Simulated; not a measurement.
# ZnB2S4 (built on the sites of a database entry of ZnGa2S4): phonon inputs changed, part 2 of 3

Aim: a phonon run on ZnB2S4 (built on the sites of a database entry of ZnGa2S4) at the usual settings, then tests of other inputs against it.

DFT LDA, scalar-relativistic, plane waves, PAW.

So far. Step 2 (Modes at Γ): Before it was imposed, the acoustic sum rule was missed by 1.5e-4 eV/Å² and the charge sum rule by 0.0020 e. Small misses are needed for a sound result but don't prove that mesh and cutoff are converged. The lowest optical mode is real, 149 cm⁻¹.

The structure was built from a prototype and need not be the compound's stable phase.

## 3. The dispersion

Stability and thermal properties need the whole zone. Linear response on a 2×2×2 q mesh gives force constants as far as a supercell of that size would, and the tensors from the zone-centre run are typed in so that the long-range dipole term is interpolated apart.

The input, input.yaml:

```yaml
crystal:
  lattice:
    - [-2.4622124214, 2.4622124214, 4.2947311432]
    - [2.4622124214, -2.4622124214, 4.2947311432]
    - [2.4622124214, 2.4622124214, -4.2947311432]
  atoms:
    - { symbol: Zn, position: [0.25, 0.75, 0.5] }
    - { symbol: B, position: [0.0, 0.0, 0.0] }
    - { symbol: B, position: [0.75, 0.25, 0.5] }
    - { symbol: S, position: [0.3800840895, 0.3179034104, 0.4684729424] }
    - { symbol: S, position: [0.6820965896, 0.1505695321, 0.0621806792] }
    - { symbol: S, position: [0.8494304679, 0.9116111471, 0.5315270576] }
    - { symbol: S, position: [0.0883888529, 0.6199159105, 0.9378193208] }
kpoints:
  mp_grid: { grid: [8, 8, 8] }
hamiltonian:
  xc: lda
scf:
  occupations: { method: fixed }
output:
  eigenvalues: true
phonons:
  method: dfpt
  qmesh: [2, 2, 2]
  temperatures: { t_max: 1000, t_step: 50 }
  qpath:
    path:
      - [[0.0, 0.0, 0.0], [0.0, 0.0, 0.5], [0.25, 0.25, 0.25], [0.0, 0.5, 0.0], [0.0, 0.0, 0.0], [0.5, 0.5, -0.5], [0.3321711, 0.6678289, -0.3321711]]
      - [[-0.3321711, 0.3321711, 0.3321711], [0.0, 0.0, 0.0]]
      - [[0.0, 0.0, 0.5], [-0.16434219, 0.16434219, 0.5]]
      - [[0.5, 0.5, -0.16434219], [0.5, 0.5, -0.5]]
    npoints: 10
  non_analytic_term:
    high_frequency_dielectric_tensor: [[6.9834, 0.0, 0.0], [0.0, 6.9834, 0.0], [0.0, 0.0, 6.7869]]
    born_effective_charges:
      - { species: Zn, tensor: [[2.0609, -0.0828, 0.0], [0.0828, 2.0609, 0.0], [0.0, 0.0, 1.6523]] }
      - { species: B, tensor: [[1.5669, -0.0895, 0.0], [0.0895, 1.5669, 0.0], [0.0, 0.0, 1.6873]] }
      - { species: B, tensor: [[1.5398, 0.2767, 0.0], [-0.2767, 1.5398, 0.0], [0.0, 0.0, 1.6164]] }
      - { species: S, tensor: [[-1.1115, 0.1932, -0.1475], [0.2454, -1.4723, -0.3245], [-0.2553, -0.2325, -1.239]] }
      - { species: S, tensor: [[-1.4723, -0.2454, 0.3245], [-0.1932, -1.1115, -0.1475], [0.2325, -0.2553, -1.239]] }
      - { species: S, tensor: [[-1.1115, 0.1932, 0.1475], [0.2454, -1.4723, 0.3245], [0.2553, 0.2325, -1.239]] }
      - { species: S, tensor: [[-1.4723, -0.2454, -0.3245], [-0.1932, -1.1115, 0.1475], [-0.2325, 0.2553, -1.239]] }
    source: "zone-centre run at this cell"
```

Run with:

```console
$ dft run input.yaml --threads 8 --pin off --max-ram 14336MiB --backend cpu --events-out ev --progress --plain --runs-dir out
```

Numbers of over 12 decimals in the logs are rounded to 6 here.

Log:

```text
Warning: phonons: the dynamical matrix that this run interpolates holds no multipole term above the dipole-dipole one, and a site of this crystal is no centre of inversion, so its interpolated transverse optical and acoustic branches and sound speeds can stay off near Gamma, and the density of states and the thermodynamics with them. What a run solves at a wave vector of phonons.qpoints, Gamma apart, where the deck admits one, is free of this, and under fd what a larger phonons.supercell samples
[...]
Crystal: 7 atoms, lattice volume = 104.147 Å³
Basis set: ecut = 420 eV, 2019 PW (Γ), exchange–correlation on 80×80×80 points (8 copies of the dense FFT grid, shifted against one another)
Bands: 28, of which v1, the nominal top of the filled ones, is band 21 counted from 1 (20 counted from 0)
Symmetry: 4 space group operations
k-points: 78 of 512 (time reversal used)
[...]
SCF iter   1: F=—  HF=-7027.763884 eV  |F-HF|=—  |Δ(HF+E_count)|=         —  Δρ=5.69e-3  dr2=2.11e-2  ethr=1.77e-3  ⟨swp⟩=4.2  Hψ=9015  notcnv=0  defer=317
[...]
SCF iter  11: F=-7027.757269 eV  HF=-7027.757269 eV  |F-HF|=1.82e-12  |Δ(HF+E_count)|=  1.82e-12  Δρ=3.34e-8  dr2=6.85e-13  ethr=1.00e-12  ⟨swp⟩=12.5  Hψ=13482  notcnv=0
SCF 1 converged in 11 iterations: F = -7027.757269 eV  dr2 = 6.85e-13
[...]
NSCF: frozen V_eff on 78 k-points
[...]
DFPT response loops at q = (0, 0, 0) (fractional): preconditioner auto → none (the input reference at scf.mixing.eps_inf says where Resta's filter doesn't serve); β = 0.50; Broyden in place of MSR1
[...]
SCF converged after 11 iterations
Free energy (F): -7027.757269 eV
[...]
Internal energy: -7027.757269 eV  (E = F + TS)
E sigma→0 (E₀):  -7027.757269 eV
Fermi energy:    6.819035 eV
[...]
--- Band table (eV; the first three rows and the last of 78) ---
  k-point 0: bands = [... 17 lower, 4.5229, 6.7582, 6.8190, 6.8190, 9.4510, 10.0023, 11.6080, 11.6080, ... 3 higher]
  k-point 1: bands = [... 17 lower, 4.7283, 6.1681, 6.4956, 6.7367, 9.6443, 10.7085, 11.6527, 11.6844, ... 3 higher]
  k-point 2: bands = [... 17 lower, 5.0192, 5.6613, 5.8862, 6.4900, 10.0998, 11.5170, 11.7348, 12.1733, ... 3 higher]
  k-point 77: bands = [... 17 lower, 4.5836, 5.0327, 6.1262, 6.1262, 9.9842, 10.2269, 10.3494, 10.3494, ... 3 higher]
--- Phonons (Γ-DFPT): 9 representative perturbations + reference (Σ response iterations 30) ---
  ASR residual: 1.146e-5 → 0.000e0 eV/Å²; symmetrization residual: 1.275e-6 eV/Å²
  ASR residual per site (eV/Å²): 1.15e-5 4.89e-6 5.38e-6 9.51e-6 9.51e-6 9.51e-6 9.51e-6
[...]
--- Phonons (arbitrary-q DFPT): 4 irreducible q on the 2×2×2 mesh ---
  q = [0.0000, 0.0000, 0.0000] (star 1, of the zone-centre solve; hermiticity 1.61e-7, symmetrization 1.59e-13): -0.00 -0.00 -0.00 149.24 149.24 164.77 282.47 282.47 290.88 329.01 356.02 356.02 378.61 419.57 438.30 595.29 630.81 630.81 678.69 693.40 693.40
  q = [0.0000, 0.0000, -0.5000] (star 2, 15 solved perturbations in 2910 linear systems a pass and spin channel, the states on 260 of 512 k-point pairs; hermiticity 8.15e-8, symmetrization 1.27e-13): 102.21 110.57 119.79 153.97 185.49 199.84 214.16 256.93 313.98 318.40 319.08 347.58 391.60 420.20 438.46 607.20 661.66 664.67 675.09 697.65 703.69
  q = [0.0000, -0.5000, 0.0000] (star 4, 21 solved perturbations on 260 of 512 k-point pairs; hermiticity 1.02e-7, symmetrization 1.31e-14): 85.96 129.71 131.30 146.17 176.61 210.48 241.16 271.17 296.05 298.80 318.86 339.24 405.65 411.93 434.87 601.73 627.46 658.28 667.44 696.57 730.03
[...]
sum rule: each row above includes the acoustic sum rule's correction from the zone centre's row sums; it moved no ω² by more than (0.37 cm⁻¹)²
  mesh force constants: q→R imaginary residual 1.28e-17; ASR residual 1.146e-5 → 0.000e0 eV/Å²; symmetrization residual 1.066e-14 eV/Å²
  interpolated dispersion: 95 rows × 21 modes
  density of states and harmonic sums: on the 16×16×18 q-mesh, interpolated from the force constants of a 2×2×2 supercell (with the dipole–dipole term of supplied tensors)
  largest difference from the sums on the solved wave vectors: F 7.74e-2 eV, S 1.10e-4 and C_V 3.22e-5 eV/K
  zero-point energy: 0.488053 eV/cell   skipped modes (ω ≤ 0): 3   left out of the sums: 3.10e-5 of the cell's modes: C_V's classical limit lies that fraction below 3 k_B per atom; for a crystal, a wire or a layer, F and S can be off by more, and a phonons.interpolated_qmesh denser along its periods is the remedy for the sampling
```

It took 4.4 min on 8 threads of Intel Xeon 6975P-C (Granite Rapids), shared host; peak memory 2.1 GiB; 33 min of CPU time.

Numbers from this step:

| Property | Result |
| --- | --- |
| sum-rule residual before enforcement | 1.15e-5 eV/Å² |
| lowest frequency on the path | 0 cm⁻¹ |
| highest frequency on the path or at a solved wavevector | 746.2 cm⁻¹ |
| lowest mode on the q mesh (acoustic modes at Γ apart) | 85.96 cm⁻¹ |

Frequencies (cm⁻¹) solved at each irreducible wavevector; negative means imaginary. Frequencies by wavevector, by row:

| q in reciprocal lattice units | star | mode 1 | mode 2 | mode 3 | mode 4 | mode 19 | mode 20 | mode 21 |
| --- | --- | --- | --- | --- | --- | --- | --- | --- |
| 0 0 0 | 1 | 0 | 0 | 0 | 149.2 | 678.7 | 693.4 | 693.4 |
| 0 0 -0.5 | 2 | 102.2 | 110.6 | 119.8 | 154 | 675.1 | 697.6 | 703.7 |
| 0 -0.5 0 | 4 | 86 | 129.7 | 131.3 | 146.2 | 667.4 | 696.6 | 730 |
| -0.5 -0.5 -0.5 | 1 | 112.7 | 112.7 | 125.2 | 190.4 | 685.4 | 746.2 | 746.2 |

Symmetry leaves 4 wavevectors to solve. The lowest mode among them, the acoustic zeros apart, lies at q = (0, -0.5, 0) and is real, 86.0 cm⁻¹.

## 4. Test: looser force threshold

The change under test: looser force threshold. Small displacements give small forces, which a loose threshold can swamp. Against the base run the input also has finite displacements, to which this key belongs, in place of linear response, in the unit cell, no typed dielectric and Born tensors and a cap on SCF iterations.

input.yaml, the sections that differ from step 3:

```yaml
scf:
  occupations: { method: fixed }
  max_iter: 90
phonons:
  method: fd
  supercell: [1, 1, 1]
  dr2_threshold: 0.0001
  amplitude: 0.002
# crystal, kpoints, hamiltonian, output: as in step 3
```

Log:

```text
Warning: phonons.dr2_threshold = 1e-4 eV is looser than this run's default, which is 1e-7 eV or tighter. The error in the forces grows as the threshold's square root, so leave the key out unless less accurate forces are enough
[...]
Crystal: 7 atoms, lattice volume = 104.147 Å³
Basis set: ecut = 420 eV, 2019 PW (Γ)
Bands: 28, of which v1, the nominal top of the filled ones, is band 21 counted from 1 (20 counted from 0)
Symmetry: 4 space group operations
k-points: 78 of 512 (time reversal used)
[...]
SCF iter   1: F=—  HF=-7027.763880 eV  |F-HF|=—  |Δ(HF+E_count)|=         —  Δρ=5.69e-3  dr2=2.11e-2  ethr=1.77e-3  ⟨swp⟩=4.2  Hψ=9015  notcnv=0  defer=317
[...]
SCF iter   6: F=-7027.757263 eV  HF=-7027.757265 eV  |F-HF|=2.10e-6  |Δ(HF+E_count)|=   2.02e-5  Δρ=5.65e-5  dr2=4.05e-6  ethr=1.59e-7  ⟨swp⟩=12.5  Hψ=15232  notcnv=0
SCF 1 converged in 6 iterations: F = -7027.757263 eV  dr2 = 4.05e-6
[...]
Symmetry: 1 space group operations
k-points: 260 of 512 (time reversal used)
[...]
iter 1 solved again at ethr=3.06e-8 eV; its pass at ethr=3.10e-3 eV (dr2=1.29e-5 eV) is discarded
[...]
SCF iter   2: F=-7027.757234 eV  HF=-7027.757236 eV  |F-HF|=1.59e-6  |Δ(HF+E_count)|=   3.95e-6  Δρ=6.26e-5  dr2=3.40e-6  ethr=3.06e-8  ⟨swp⟩=4.1  Hψ=33801  notcnv=0
SCF 2 converged in 2 iterations: F = -7027.757234 eV  dr2 = 3.40e-6
[...]
SCF iter   2: F=-7027.757235 eV  HF=-7027.757235 eV  |F-HF|=4.96e-7  |Δ(HF+E_count)|=   3.14e-6  Δρ=4.71e-5  dr2=2.06e-6  ethr=3.30e-8  ⟨swp⟩=4.6  Hψ=34947  notcnv=0
SCF 3 converged in 2 iterations: F = -7027.757235 eV  dr2 = 2.06e-6
[...]
SCF iter   2: F=-7027.757248 eV  HF=-7027.757249 eV  |F-HF|=1.37e-6  |Δ(HF+E_count)|=   4.41e-6  Δρ=6.17e-5  dr2=2.47e-6  ethr=1.66e-8  ⟨swp⟩=4.1  Hψ=33704  notcnv=0
SCF 4 converged in 2 iterations: F = -7027.757248 eV  dr2 = 2.47e-6
[...]
SCF iter   2: F=-7027.757248 eV  HF=-7027.757248 eV  |F-HF|=3.33e-7  |Δ(HF+E_count)|=   3.06e-6  Δρ=4.47e-5  dr2=1.71e-6  ethr=3.09e-8  ⟨swp⟩=4.5  Hψ=34691  notcnv=0
SCF 5 converged in 2 iterations: F = -7027.757248 eV  dr2 = 1.71e-6
[...]
SCF iter   2: F=-7027.757235 eV  HF=-7027.757236 eV  |F-HF|=1.57e-6  |Δ(HF+E_count)|=   3.92e-6  Δρ=6.25e-5  dr2=3.36e-6  ethr=3.04e-8  ⟨swp⟩=4.1  Hψ=33978  notcnv=0
SCF 6 converged in 2 iterations: F = -7027.757235 eV  dr2 = 3.36e-6
[...]
SCF iter   2: F=-7027.757235 eV  HF=-7027.757236 eV  |F-HF|=4.87e-7  |Δ(HF+E_count)|=   3.13e-6  Δρ=4.71e-5  dr2=2.05e-6  ethr=3.29e-8  ⟨swp⟩=4.6  Hψ=34932  notcnv=0
SCF 7 converged in 2 iterations: F = -7027.757235 eV  dr2 = 2.05e-6
[...]
SCF iter   2: F=-7027.757235 eV  HF=-7027.757236 eV  |F-HF|=9.02e-7  |Δ(HF+E_count)|=   3.59e-6  Δρ=6.17e-5  dr2=2.58e-6  ethr=3.04e-8  ⟨swp⟩=4.3  Hψ=33997  notcnv=0
SCF 8 converged in 2 iterations: F = -7027.757235 eV  dr2 = 2.58e-6
[...]
SCF iter   2: F=-7027.757237 eV  HF=-7027.757237 eV  |F-HF|=3.49e-7  |Δ(HF+E_count)|=   2.90e-6  Δρ=4.71e-5  dr2=1.90e-6  ethr=3.15e-8  ⟨swp⟩=4.6  Hψ=34792  notcnv=0
SCF 9 converged in 2 iterations: F = -7027.757237 eV  dr2 = 1.90e-6
[...]
SCF iter   2: F=-7027.757234 eV  HF=-7027.757235 eV  |F-HF|=4.49e-7  |Δ(HF+E_count)|=   1.27e-6  Δρ=5.33e-5  dr2=1.87e-6  ethr=1.52e-8  ⟨swp⟩=3.1  Hψ=30761  notcnv=0
SCF 10 converged in 2 iterations: F = -7027.757234 eV  dr2 = 1.87e-6
[...]
SCF iter   2: F=-7027.757234 eV  HF=-7027.757234 eV  |F-HF|=2.34e-7  |Δ(HF+E_count)|=   2.86e-6  Δρ=4.70e-5  dr2=1.76e-6  ethr=3.21e-8  ⟨swp⟩=4.6  Hψ=34843  notcnv=0
SCF 11 converged in 2 iterations: F = -7027.757234 eV  dr2 = 1.76e-6
[...]
SCF iter   2: F=-7027.757241 eV  HF=-7027.757242 eV  |F-HF|=7.78e-7  |Δ(HF+E_count)|=   3.07e-6  Δρ=5.80e-5  dr2=2.41e-6  ethr=2.75e-8  ⟨swp⟩=4.3  Hψ=33776  notcnv=0
SCF 12 converged in 2 iterations: F = -7027.757241 eV  dr2 = 2.41e-6
[...]
SCF iter   2: F=-7027.757238 eV  HF=-7027.757239 eV  |F-HF|=2.19e-7  |Δ(HF+E_count)|=   2.61e-6  Δρ=4.58e-5  dr2=1.74e-6  ethr=2.92e-8  ⟨swp⟩=4.4  Hψ=34405  notcnv=0
SCF 13 converged in 2 iterations: F = -7027.757238 eV  dr2 = 1.74e-6
SCF converged after 6 iterations
Free energy (F): -7027.757263 eV
[...]
Internal energy: -7027.757263 eV  (E = F + TS)
E sigma→0 (E₀):  -7027.757263 eV
Fermi energy:    6.819539 eV
[...]
--- Forces (eV/Å), atoms counted from 1 ---
  atom   1  Zn     0.00000000    -0.00000000     0.00000000
  atom   2  B     -0.00000000    -0.00000000     0.00000000
  atom   3  B      0.00000000    -0.00000000     0.00000000
  atom   4  S     -0.00029241     0.00057837    -0.00081160
  atom   5  S      0.00057837     0.00029241     0.00081160
  atom   6  S      0.00029241    -0.00057837    -0.00081160
  atom   7  S     -0.00057837    -0.00029241     0.00081160
  max |Σ_I F_I| component: 8.33e-17 eV/Å
--- Band table (eV; the first three rows and the last of 78) ---
  k-point 0: bands = [... 17 lower, 4.5234, 6.7587, 6.8195, 6.8195, 9.4512, 10.0026, 11.6080, 11.6080, ... 3 higher]
  k-point 1: bands = [... 17 lower, 4.7287, 6.1686, 6.4961, 6.7372, 9.6445, 10.7088, 11.6527, 11.6844, ... 3 higher]
  k-point 2: bands = [... 17 lower, 5.0196, 5.6618, 5.8867, 6.4905, 10.1000, 11.5171, 11.7348, 12.1735, ... 3 higher]
  k-point 77: bands = [... 17 lower, 4.5840, 5.0332, 6.1268, 6.1268, 9.9844, 10.2270, 10.3496, 10.3496, ... 3 higher]
--- Phonons: 12 displaced members + reference (amplitude 0.002 Å, Σ member SCF iterations 24) ---
  symmetry images taken by strict's conditions (phonons.symmetry_images: auto; settled by the asymmetry read); asymmetry of the core-correction force 1.6e-7 eV/Å at the most on a site, 9.2e-7 eV/Å summed over every site of the supercell
  ASR residual: 5.090e-1 → 0.000e0 eV/Å²; symmetrization residual: 1.210e-2 eV/Å²
  largest component of a force at the reference: 8.1e-4 eV/Å
  ASR residual per site (eV/Å²): 5.09e-1 3.76e-1 3.64e-1 1.81e-1 1.81e-1 1.81e-1 1.81e-1
[...]
```

It took 28 s on 8 threads; peak memory 1 GiB; 3.6 min of CPU time.

The run finished. A setting was moved off its sound value on purpose, so it serves as a test and not as the result.

The fault put into the input: a force threshold too loose for the displacement.

(Part 2 of 3 ends here.)

[Logs are printed without paths, hosts, clocks, repeated set-up lines and the standing remarks that a program may print on its own settings, such as how far it seeks lower states.]

[Hosts, paths, dates, database ids (printed as entryN), source tags and the programs' standing remarks are cut or masked in the printed files.]
